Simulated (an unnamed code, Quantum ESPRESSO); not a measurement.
# 1T-SiS2, 1 layer in an electric field, part 3 of 6

How does 1T-SiS2, 1 layer respond to a gate-like field without added charge?

Quantum ESPRESSO 7.5; plane-wave DFT, PBEsol, GBRV ultrasoft pseudopotentials; geometry and cross-check by the unnamed code with PAW datasets.

So far. Step 3 (Self-consistent run: no field): The run needed 12 iterations to bring the estimated error under 1e-09 Ry; the largest force on any atom, held or free, is 0.17 eV/Å. Step 4 (Potential by pp.x): The vacuum is flat to 0.1 meV/Å, so its level is well defined. Inside the slab the curve depends on the local part of the pseudopotentials; only the vacuum level has a meaning of its own.

## Step 5: Bands along a path: no field

A bands run reads the converged density and follows the path given under K_POINTS.

Contents of f0.bands.in:

```
&control
  prefix = 'f0.bands'
  outdir = './out'
  pseudo_dir = './pseudo'
  calculation = 'bands'
  tefield = .true.
  dipfield = .true.
/
&system
  ibrav = 0
  nat = 3
  ntyp = 2
  ecutwfc = 40
  ecutrho = 200
  occupations = 'smearing'
  smearing = 'fd'
  degauss = 0.004
  edir = 3
  emaxpos = 0.97
  eopreg = 0.04
  eamp = 0.0
  nbnd = 14
/
&electrons
  conv_thr = 1e-07
  mixing_beta = 0.4
  electron_maxstep = 120
  mixing_mode = 'local-TF'
/
ATOMIC_SPECIES
  S   32.0600  s_pbesol_v1.4.uspp.F.UPF
  Si  28.0850  si_pbesol_v1.uspp.F.UPF
CELL_PARAMETERS angstrom
  3.29997750941526 0.00000000000000 0.00000000000000
  -1.64998875470763 2.85786435507092 -0.00000000000000
  0.00000000000000 -0.00000000000000 18.78885438200000
ATOMIC_POSITIONS crystal
  S   0.666666666667 0.333333333333 0.429540615347
  Si  -0.000000000000 0.000000000000 0.499999970575
  S   0.333333333333 0.666666666667 0.570459414078
K_POINTS crystal_b
4
  0.0000000000 0.0000000000 0.0000000000 14
  0.5000000000 0.0000000000 0.0000000000 14
  0.3333333333 0.3333333333 0.0000000000 14
  0.0000000000 0.0000000000 0.0000000000 1
```

The run is started by

```sh
$ cp -r out/f0.save out/f0.bands.save
$ cp out/f0.xml out/f0.bands.xml
$ OMP_NUM_THREADS=1 mpirun -n 2 pw.x -nk 2 -in f0.bands.in > f0.bands.out
```

Output:

```text
[banner, memory and clock lines left out]
Program PWSCF v.7.5 starts

          URL

     Presently no symmetry can be used with electric field

     Atomic positions and unit cell read from directory:
     ./out/f0.bands.save/

     G-vector sticks info

     bravais-lattice index     =            0
     lattice parameter (alat)  =       6.2361  a.u.
     unit-cell volume          =    1195.7751 (a.u.)^3
     number of atoms/cell      =            3
     number of atomic types    =            2
     number of electrons       =        16.00
     number of Kohn-Sham states=           14
     kinetic-energy cutoff     =      40.0000  Ry
     charge density cutoff     =     200.0000  Ry
     Exchange-correlation= SLA  PW   PSX  PSC
                           (   1   4  10   8   0   0   0)

     celldm(1)=   6.236054  celldm(2)=   0.000000  celldm(3)=   0.000000
     celldm(4)=   0.000000  celldm(5)=   0.000000  celldm(6)=   0.000000

     crystal axes: (cart. coord. in units of alat)
               a(1) = (   1.000000   0.000000   0.000000 )
               a(2) = (  -0.500000   0.866025  -0.000000 )
               a(3) = (   0.000000  -0.000000   5.693631 )

     reciprocal axes: (cart. coord. in units 2 pi/alat)
               b(1) = (  1.000000  0.577350  0.000000 )
               b(2) = ( -0.000000  1.154701  0.000000 )
               b(3) = ( -0.000000  0.000000  0.175635 )

     PseudoPot. # 1 for S  read from file:
     ./pseudo/s_pbesol_v1.4.uspp.F.UPF
     Pseudo is Ultrasoft + core correction, Zval =  6.0
     Generated by new atomic code, or converted to UPF format
     Using radial grid of  907 points,  6 beta functions with:
                l(1) =   0
                l(2) =   0
                l(3) =   1
                l(4) =   1
                l(5) =   2
                l(6) =   2
     Q(r) pseudized with  8 coefficients,  rinner =    1.300   1.300   1.300
                                                       1.300   1.300

     PseudoPot. # 2 for Si read from file:
     ./pseudo/si_pbesol_v1.uspp.F.UPF
     Pseudo is Ultrasoft + core correction, Zval =  4.0
     Generated by new atomic code, or converted to UPF format
     Using radial grid of  899 points,  6 beta functions with:
                l(1) =   0
                l(2) =   0
                l(3) =   1
                l(4) =   1
                l(5) =   2
                l(6) =   2
     Q(r) pseudized with  8 coefficients,  rinner =    0.900   0.900   0.900
                                                       0.900   0.900

     atomic species   valence    mass     pseudopotential
     S                 6.00    32.06000     S ( 1.00)
     Si                4.00    28.08500     Si( 1.00)

     No symmetry found

   Cartesian axes

     site n.     atom                  positions (alat units)
         1        S      tau(   1) = (   0.5000000   0.2886751   2.4456458  )
         2        Si     tau(   2) = (   0.0000000   0.0000000   2.8468154  )
         3        S      tau(   3) = (  -0.0000000   0.5773503   3.2479854  )

     number of k points=    43  Fermi-Dirac smearing, width (Ry)=  0.0040
                       cart. coord. in units 2pi/alat
        k(    1) = (   0.0000000   0.0000000   0.0000000), wk =   0.0465116
        k(    2) = (   0.0357143   0.0206197   0.0000000), wk =   0.0465116
        k(    3) = (   0.0714286   0.0412393   0.0000000), wk =   0.0465116
        k(    4) = (   0.1071429   0.0618590   0.0000000), wk =   0.0465116
        k(    5) = (   0.1428571   0.0824786   0.0000000), wk =   0.0465116
        k(    6) = (   0.1785714   0.1030983   0.0000000), wk =   0.0465116
        k(    7) = (   0.2142857   0.1237179   0.0000000), wk =   0.0465116
        k(    8) = (   0.2500000   0.1443376   0.0000000), wk =   0.0465116
        k(    9) = (   0.2857143   0.1649572   0.0000000), wk =   0.0465116
        k(   10) = (   0.3214286   0.1855769   0.0000000), wk =   0.0465116
        k(   11) = (   0.3571429   0.2061965   0.0000000), wk =   0.0465116
        k(   12) = (   0.3928571   0.2268162   0.0000000), wk =   0.0465116
        k(   13) = (   0.4285714   0.2474358   0.0000000), wk =   0.0465116
        k(   14) = (   0.4642857   0.2680555   0.0000000), wk =   0.0465116
        k(   15) = (   0.5000000   0.2886751   0.0000000), wk =   0.0465116
        k(   16) = (   0.4880952   0.3092948   0.0000000), wk =   0.0465116
        k(   17) = (   0.4761905   0.3299144   0.0000000), wk =   0.0465116
        k(   18) = (   0.4642857   0.3505341   0.0000000), wk =   0.0465116
        k(   19) = (   0.4523810   0.3711537   0.0000000), wk =   0.0465116
        k(   20) = (   0.4404762   0.3917734   0.0000000), wk =   0.0465116
        k(   21) = (   0.4285714   0.4123930   0.0000000), wk =   0.0465116
        k(   22) = (   0.4166667   0.4330127   0.0000000), wk =   0.0465116
        k(   23) = (   0.4047619   0.4536324   0.0000000), wk =   0.0465116
        k(   24) = (   0.3928571   0.4742520   0.0000000), wk =   0.0465116
        k(   25) = (   0.3809524   0.4948717   0.0000000), wk =   0.0465116
        k(   26) = (   0.3690476   0.5154913   0.0000000), wk =   0.0465116
        k(   27) = (   0.3571429   0.5361110   0.0000000), wk =   0.0465116
        k(   28) = (   0.3452381   0.5567306   0.0000000), wk =   0.0465116
        k(   29) = (   0.3333333   0.5773503   0.0000000), wk =   0.0465116
        k(   30) = (   0.3095238   0.5361110   0.0000000), wk =   0.0465116
        k(   31) = (   0.2857143   0.4948717   0.0000000), wk =   0.0465116
        k(   32) = (   0.2619048   0.4536324   0.0000000), wk =   0.0465116
        k(   33) = (   0.2380952   0.4123930   0.0000000), wk =   0.0465116
        k(   34) = (   0.2142857   0.3711537   0.0000000), wk =   0.0465116
        k(   35) = (   0.1904762   0.3299144   0.0000000), wk =   0.0465116
        k(   36) = (   0.1666667   0.2886751   0.0000000), wk =   0.0465116
        k(   37) = (   0.1428571   0.2474358   0.0000000), wk =   0.0465116
        k(   38) = (   0.1190476   0.2061965   0.0000000), wk =   0.0465116
        k(   39) = (   0.0952381   0.1649572   0.0000000), wk =   0.0465116
        k(   40) = (   0.0714286   0.1237179   0.0000000), wk =   0.0465116
        k(   41) = (   0.0476190   0.0824786   0.0000000), wk =   0.0465116
        k(   42) = (   0.0238095   0.0412393   0.0000000), wk =   0.0465116
        k(   43) = (   0.0000000   0.0000000   0.0000000), wk =   0.0465116

     Dense  grid:    56961 G-vectors     FFT dimensions: (  30,  30, 160)

     Smooth grid:    41051 G-vectors     FFT dimensions: (  25,  25, 144)

     The potential is recalculated from file :
     ./out/f0.bands.save/charge-density

[...]
k = 0.0714 0.0412 0.0000 (  5121 PWs)   bands (ev):

   -17.7607 -15.1775  -8.0106  -3.9604  -3.6675  -3.5209  -3.1235  -2.7162
     1.4283   2.1373   2.5590   2.6716   3.3833   3.6240

          k = 0.1071 0.0619 0.0000 (  5133 PWs)   bands (ev):

   -17.6664 -15.1122  -7.9719  -4.5711  -3.7897  -3.6712  -3.4422  -2.6416
     1.4240   2.3440   2.8533   2.9212   3.5821   3.7056

          k = 0.1429 0.0825 0.0000 (  5125 PWs)   bands (ev):

   -17.5352 -15.0236  -7.9329  -5.2428  -4.0606  -3.8818  -3.6074  -2.6227
     1.1898   2.6150   3.0914   3.3405   3.6812   3.9762

          k = 0.1786 0.1031 0.0000 (  5097 PWs)   bands (ev):

   -17.3683 -14.9150  -7.9189  -5.8995  -4.3242  -4.3175  -3.5698  -2.6504
     0.8604   2.8359   3.3627   3.6157   3.7344   4.3344

          k = 0.2143 0.1237 0.0000 (  5089 PWs)   bands (ev):

   -17.1671 -14.7913  -7.9835  -6.4755  -4.7458  -4.5731  -3.5259  -2.7122
     0.5037   2.9154   3.5955   3.6352   3.9642   4.6647

          k = 0.2500 0.1443 0.0000 (  5129 PWs)   bands (ev):

   -16.9336 -14.6595  -8.2099  -6.8950  -5.1178  -4.8017  -3.4876  -2.7947
     0.1486   2.8571   3.4920   3.8758   4.2105   4.8792

          k = 0.2857 0.1650 0.0000 (  5109 PWs)   bands (ev):

   -16.6707 -14.5294  -8.6098  -7.1672  -5.3840  -5.0061  -3.4630  -2.8863
    -0.1890   2.7425   3.3128   4.0606   4.4702   5.0304

          k = 0.3214 0.1856 0.0000 (  5119 PWs)   bands (ev):

   -16.3828 -14.4148  -9.0795  -7.4061  -5.5091  -5.1831  -3.4590  -2.9774
    -0.4990   2.6339   3.0971   4.1835   4.6292   5.1792

          k = 0.3571 0.2062 0.0000 (  5123 PWs)   bands (ev):

   -16.0760 -14.3335  -9.5277  -7.6677  -5.5038  -5.3304  -3.4800  -3.0604
    -0.7723   2.5581   2.8913   4.2544   4.5371   5.4958

          k = 0.3929 0.2268 0.0000 (  5121 PWs)   bands (ev):

   -15.7601 -14.3055  -9.9042  -7.9319  -5.4465  -5.4155  -3.5260  -3.1300
    -0.9991   2.5162   2.7299   4.2892   4.3259   5.9311

          k = 0.4286 0.2474 0.0000 (  5099 PWs)   bands (ev):

   -15.4518 -14.3449 -10.1810  -8.1584  -5.5302  -5.2973  -3.5878  -3.1823
    -1.1697   2.4786   2.6497   4.1080   4.3033   6.4292

          k = 0.4643 0.2681 0.0000 (  5114 PWs)   bands (ev):

   -15.1858 -14.4411 -10.3462  -8.3113  -5.5807  -5.1979  -3.6444  -3.2146
    -1.2755   2.4313   2.6483   3.9440   4.3074   6.9720

          k = 0.5000 0.2887 0.0000 (  5116 PWs)   bands (ev):

   -15.0593 -14.5097 -10.4005  -8.3653  -5.5976  -5.1587  -3.6680  -3.2255
    -1.3114   2.4111   2.6583   3.8818   4.3081   7.5204

          k = 0.4881 0.3093 0.0000 (  5108 PWs)   bands (ev):

   -15.0550 -14.5064 -10.4008  -8.3594  -5.6453  -5.1643  -3.6562  -3.2531
    -1.2655   2.4560   2.6687   3.8876   4.2870   7.5272

          k = 0.4762 0.3299 0.0000 (  5094 PWs)   bands (ev):

   -15.0422 -14.4963 -10.4018  -8.3415  -5.7778  -5.1822  -3.6262  -3.3307
    -1.1341   2.5863   2.7004   3.9052   4.2271   7.5476

          k = 0.4643 0.3505 0.0000 (  5120 PWs)   bands (ev):

   -15.0209 -14.4801 -10.4044  -8.3117  -5.9710  -5.2163  -3.5887  -3.4446
    -0.9337   2.7551   2.7896   3.9354   4.1382   7.5811

          k = 0.4524 0.3712 0.0000 (  5114 PWs)   bands (ev):

   -14.9914 -14.4583 -10.4096  -8.2701  -6.1988  -5.2730  -3.5755  -3.5522
    -0.6878   2.8357   3.0473   3.9809   4.0347   7.6270

          k = 0.4405 0.3918 0.0000 (  5118 PWs)   bands (ev):

   -14.9541 -14.4321 -10.4192  -8.2168  -6.4395  -5.3602  -3.7025  -3.5208
    -0.4224   2.9449   3.3343   3.9344   4.0486   7.6837

          k = 0.4286 0.4124 0.0000 (  5112 PWs)   bands (ev):

   -14.9095 -14.4027 -10.4350  -8.1522  -6.6760  -5.4843  -3.8075  -3.4963
    -0.1637   3.0826   3.6113   3.8602   4.1584   7.7449

          k = 0.4167 0.4330 0.0000 (  5120 PWs)   bands (ev):

   -14.8580 -14.3721 -10.4586  -8.0764  -6.8954  -5.6465  -3.8796  -3.4793
     0.0645   3.2338   3.8218   3.8490   4.3451   7.5698

          k = 0.4048 0.4536 0.0000 (  5116 PWs)   bands (ev):

   -14.8005 -14.3426 -10.4913  -7.9899  -7.0877  -5.8415  -3.9165  -3.4709
     0.2448   3.3556   3.9479   3.9601   4.5998   7.3163

          k = 0.3929 0.4743 0.0000 (  5102 PWs)   bands (ev):

   -14.7377 -14.3173 -10.5327  -7.8935  -7.2459  -6.0592  -3.9218  -3.4721
     0.3699   3.4271   4.0228   4.2214   4.8540   7.1182

          k = 0.3810 0.4949 0.0000 (  5092 PWs)   bands (ev):

   -14.6708 -14.2998 -10.5807  -7.7886  -7.3655  -6.2878  -3.9017  -3.4845
     0.4438   3.4835   4.0657   4.5929   5.0481   7.0020

          k = 0.3690 0.5155 0.0000 (  5082 PWs)   bands (ev):

   -14.6011 -14.2941 -10.6307  -7.6777  -7.4450  -6.5154  -3.8620  -3.5096
     0.4781   3.5512   4.0765   5.0335   5.1540   6.9672

          k = 0.3571 0.5361 0.0000 (  5076 PWs)   bands (ev):

   -14.5298 -14.3046 -10.6759  -7.5677  -7.4855  -6.7275  -3.8076  -3.5486
     0.4876   3.6377   4.0483   5.1874   5.5135   6.9565

          k = 0.3452 0.5567 0.0000 (  5068 PWs)   bands (ev):

   -14.4589 -14.3355 -10.7085  -7.4900  -7.4785  -6.8981  -3.7426  -3.6022
     0.4859   3.7429   3.9763   5.1886   5.9940   6.7644

          k = 0.3333 0.5774 0.0000 (  5058 PWs)   bands (ev):

   -14.3900 -14.3900 -10.7209  -7.4630  -7.4630  -6.9692  -3.6702  -3.6702
     0.4835   3.8642   3.8642   5.1865   6.2803   6.7063

          k = 0.3095 0.5361 0.0000 (  5072 PWs)   bands (ev):

   -14.5752 -14.2671 -10.6624  -7.6743  -7.3334  -6.7755  -3.8438  -3.5151
     0.5024   3.5713   4.1429   5.1872   5.8938   6.2083

          k = 0.2857 0.4949 0.0000 (  5070 PWs)   bands (ev):

   -14.8524 -14.1786 -10.4792  -7.8895  -7.1360  -6.4318  -4.0461  -3.3631
     0.5664   3.2736   4.4445   5.1397   5.4727   5.6796

          k = 0.2619 0.4536 0.0000 (  5090 PWs)   bands (ev):

   -15.1932 -14.1401 -10.1807  -7.9889  -6.9108  -6.0398  -4.2381  -3.2333
     0.6652   3.0371   4.7132   4.9612   5.1687   5.2310

          k = 0.2381 0.4124 0.0000 (  5116 PWs)   bands (ev):

   -15.5655 -14.1601  -9.7909  -7.9468  -6.7022  -5.6205  -4.3685  -3.1418
     0.7738   2.8934   4.5993   4.7905   4.9504   5.0868

          k = 0.2143 0.3712 0.0000 (  5126 PWs)   bands (ev):

   -15.9431 -14.2365  -9.3382  -7.7603  -6.5517  -5.1871  -4.3838  -3.0983
     0.8681   2.8479   4.2200   4.7261   4.7438   5.0105

          k = 0.1905 0.3299 0.0000 (  5118 PWs)   bands (ev):

   -16.3076 -14.3572  -8.8591  -7.4404  -6.4655  -4.7537  -4.2599  -3.1025
     0.9384   2.8756   3.9109   4.5285   4.5989   4.8938

          k = 0.1667 0.2887 0.0000 (  5122 PWs)   bands (ev):

   -16.6463 -14.5056  -8.4116  -7.0058  -6.3781  -4.3388  -4.0253  -3.1430
     0.9954   2.9083   3.7182   4.2315   4.3758   4.9654

          k = 0.1429 0.2474 0.0000 (  5116 PWs)   bands (ev):

   -16.9509 -14.6643  -8.0838  -6.4781  -6.1697  -3.9687  -3.7375  -3.1965
     1.0643   2.8606   3.6732   3.8451   4.2692   4.7500

          k = 0.1190 0.2062 0.0000 (  5109 PWs)   bands (ev):

   -17.2154 -14.8190  -7.9335  -5.8801  -5.7596  -3.6958  -3.4500  -3.2128
     1.1693   2.7373   3.4726   3.7033   4.1479   4.3928

          k = 0.0952 0.1650 0.0000 (  5105 PWs)   bands (ev):

   -17.4361 -14.9582  -7.9148  -5.2379  -5.1879  -3.5999  -3.2023  -3.1144
     1.3158   2.5920   3.1069   3.6701   3.8911   4.0380

          k = 0.0714 0.1237 0.0000 (  5119 PWs)   bands (ev):

   -17.6100 -15.0737  -7.9522  -4.5863  -4.5436  -3.6175  -3.0183  -2.9651
     1.4627   2.4395   2.7475   3.2896   3.7046   3.7217

          k = 0.0476 0.0825 0.0000 (  5141 PWs)   bands (ev):

   -17.7355 -15.1599  -7.9995  -3.9930  -3.9104  -3.6299  -2.9116  -2.8687
     1.4739   2.2360   2.5009   2.8146   3.4377   3.6413

          k = 0.0238 0.0412 0.0000 (  5127 PWs)   bands (ev):

   -17.8112 -15.2130  -8.0343  -3.7573  -3.3797  -3.3736  -2.9003  -2.8753
     1.2813   1.9466   2.4858   2.5774   3.2673   3.5859

          k = 0.0000 0.0000 0.0000 (  5159 PWs)   bands (ev):

   -17.8365 -15.2309  -8.0469  -3.7509  -3.0686  -3.0686  -3.0049  -3.0049
     1.1607   1.8011   2.5218   2.5218   3.2061   3.5660

     XML data file, pseudopotentials, collected wavefunctions

[key lines of the parts left out:]
Dipole field         -0.0000 Ry au,
```

This step gave:

```
valence top, on the run's zero : -2.623 eV
gap by band count              : 1.311 eV
```

Band numbers count within the set of bands kept for display. Electronic bands along the path, in eV, zero at the highest filled level of the SCF mesh; v1 is the highest filled band, c1 the lowest empty one:

```
  point     v4     v3     v2     v1    c1    c2    c3    c4
      Γ  -0.43  -0.43  -0.37  -0.37  3.80  4.44  5.16  5.16
halfway  -2.48  -2.17  -0.85  -0.16  2.79  5.49  6.13  6.51
      M  -2.96  -2.52  -1.03  -0.59  1.33  5.05  5.29  6.52
halfway  -4.26  -3.01  -1.24  -0.84  2.70  5.87  6.46  6.49
      K  -4.83  -4.33  -1.03  -1.03  3.12  6.50  6.50  7.82
halfway  -3.74  -1.70  -1.39  -0.51  3.63  5.54  6.35  6.87
      Γ  -0.43  -0.43  -0.37  -0.37  3.80  4.44  5.16  5.16
```

Along this path the valence top lies between Γ and M and the conduction bottom at M.

## Step 6: SCF with pw.x: field 0.1 V/Å

eamp is the field in Hartree atomic units (1 a.u. = 51.42 V/Å). With dipfield on, it is the field in the vacuum beside an isolated sheet. The run starts from the density of the one before.

Contents of f1.in:

```
&control
  prefix = 'f1'
  outdir = './out'
  pseudo_dir = './pseudo'
  calculation = 'scf'
  tprnfor = .true.
  tefield = .true.
  dipfield = .true.
/
&system
  ibrav = 0
  nat = 3
  ntyp = 2
  ecutwfc = 40
  ecutrho = 200
  occupations = 'smearing'
  smearing = 'fd'
  degauss = 0.004
  edir = 3
  emaxpos = 0.97
  eopreg = 0.04
  eamp = 0.00194469
/
&electrons
  conv_thr = 1e-09
  mixing_beta = 0.4
  electron_maxstep = 120
  mixing_mode = 'plain'
  startingpot = 'file'
/
ATOMIC_SPECIES
  S   32.0600  s_pbesol_v1.4.uspp.F.UPF
  Si  28.0850  si_pbesol_v1.uspp.F.UPF
CELL_PARAMETERS angstrom
  3.29997750941526 0.00000000000000 0.00000000000000
  -1.64998875470763 2.85786435507092 -0.00000000000000
  0.00000000000000 -0.00000000000000 18.78885438200000
ATOMIC_POSITIONS crystal
  S   0.666666666667 0.333333333333 0.429540615347
  Si  -0.000000000000 0.000000000000 0.499999970575
  S   0.333333333333 0.666666666667 0.570459414078
K_POINTS automatic
  12 12 1 0 0 0
```

The run is started by

```sh
$ cp -r out/f0.save out/f1.save
$ OMP_NUM_THREADS=1 mpirun -n 2 pw.x -nk 2 -in f1.in > f1.out
```

Output:

```text
[banner, memory and clock lines left out]
Program PWSCF v.7.5 starts
[...]
number of electrons       =        16.00
     number of Kohn-Sham states=           12
     kinetic-energy cutoff     =      40.0000  Ry
     charge density cutoff     =     200.0000  Ry
[...]
number of k points=    74  Fermi-Dirac smearing, width (Ry)=  0.0040
[...]
Dense  grid:    56961 G-vectors     FFT dimensions: (  30,  30, 160)
[...]
The initial density is read from file :
[...]
negative rho (up, down):  3.805E-04 0.000E+00
[...]
Starting wfcs are   12 randomized atomic wfcs
[...]
negative rho (up, down):  3.807E-04 0.000E+00
[...]
estimated scf accuracy    <       0.00374619 Ry
[...]
negative rho (up, down):  3.811E-04 0.000E+00
[...]
estimated scf accuracy    <       0.01463592 Ry
[...]
negative rho (up, down):  3.811E-04 0.000E+00
[...]
estimated scf accuracy    <       0.00005181 Ry
[...]
negative rho (up, down):  3.808E-04 0.000E+00
[...]
estimated scf accuracy    <       0.00002468 Ry
[...]
negative rho (up, down):  3.808E-04 0.000E+00
[...]
estimated scf accuracy    <       0.00000095 Ry
[...]
negative rho (up, down):  3.807E-04 0.000E+00
[...]
estimated scf accuracy    <       0.00000002 Ry
[...]
negative rho (up, down):  3.806E-04 0.000E+00
[...]
estimated scf accuracy    <          6.7E-09 Ry
[...]
negative rho (up, down):  3.804E-04 0.000E+00
[...]
Computed dipole along edir(3) :
        Dipole                0.0452 Ry au,          0.1149 Debye
        Dipole field          0.0005 Ry au,
        E field amplitude [Ha a.u.]:  1.9447E-03
        Potential amp.        0.1002 Ry
        Total length         34.0856 bohr
[...]
the Fermi energy is    -1.9323 ev
!    total energy              =     -57.72171378 Ry
     estimated scf accuracy    <          4.3E-10 Ry
     smearing contrib. (-TS)   =      -0.00000004 Ry
     internal energy E=F+TS    =     -57.72171374 Ry
[...]
one-electron contribution =    -322.37554508 Ry
     hartree contribution      =     164.32041936 Ry
     xc contribution           =     -21.10085179 Ry
     ewald contribution        =     121.43441814 Ry
     electric field correction =      -0.00015437 Ry
     convergence has been achieved in   8 iterations
     negative rho (up, down):  3.804E-04 0.000E+00
[...]
Total force =     0.009543     Total SCF correction =     0.000060
[...]
```

This step gave:

| Property | Result |
| --- | --- |
| free energy | -785.3439 eV |
| Fermi energy | -1.932 eV |
| dipole along the normal | 0.02392 e·Å |
| conduction bottom, on the run's zero | -1.297 eV |
| gap by band count | 1.325 eV |

The dipole goes from -0.0000 to 0.0239 e Å, 0.2392 e Å per V/Å.

## Step 7: Potential by pp.x

Contents of f1.pot.in:

```
&inputpp
  prefix = 'f1'
  outdir = './out'
  filplot = 'f1.pot.dat'
  plot_num = 11
/
```

The run is started by

```sh
$ OMP_NUM_THREADS=1 mpirun -n 2 pp.x -in f1.pot.in > f1.pot.out
```

This step gave:

* slope of the potential above: 0.1000 eV/Å
* upper vacuum line continued to the top atoms, over the valence top: 6.400 eV
* slope of the potential below: 0.09998 eV/Å
* lower vacuum line continued to the bottom atoms, over the valence top: 6.594 eV

The slope in the vacuum is 0.100 eV/Å for an applied 0.10 V/Å, as it should be.

(Continued in part 4 of 6.)

[Logs are printed without paths, hosts, clocks, repeated set-up lines and the standing remarks that a program may print on its own settings, such as how far it seeks lower states.]

[Hosts, paths, dates, database ids (printed as entryN), source tags and the programs' standing remarks are cut or masked in the printed files.]

[Maps of the electrostatic potential energy from the unnamed code leave out the sawtooth potential of an applied field or a dipole correction, so their vacuum need not be flat; planar profiles and work functions include it.]
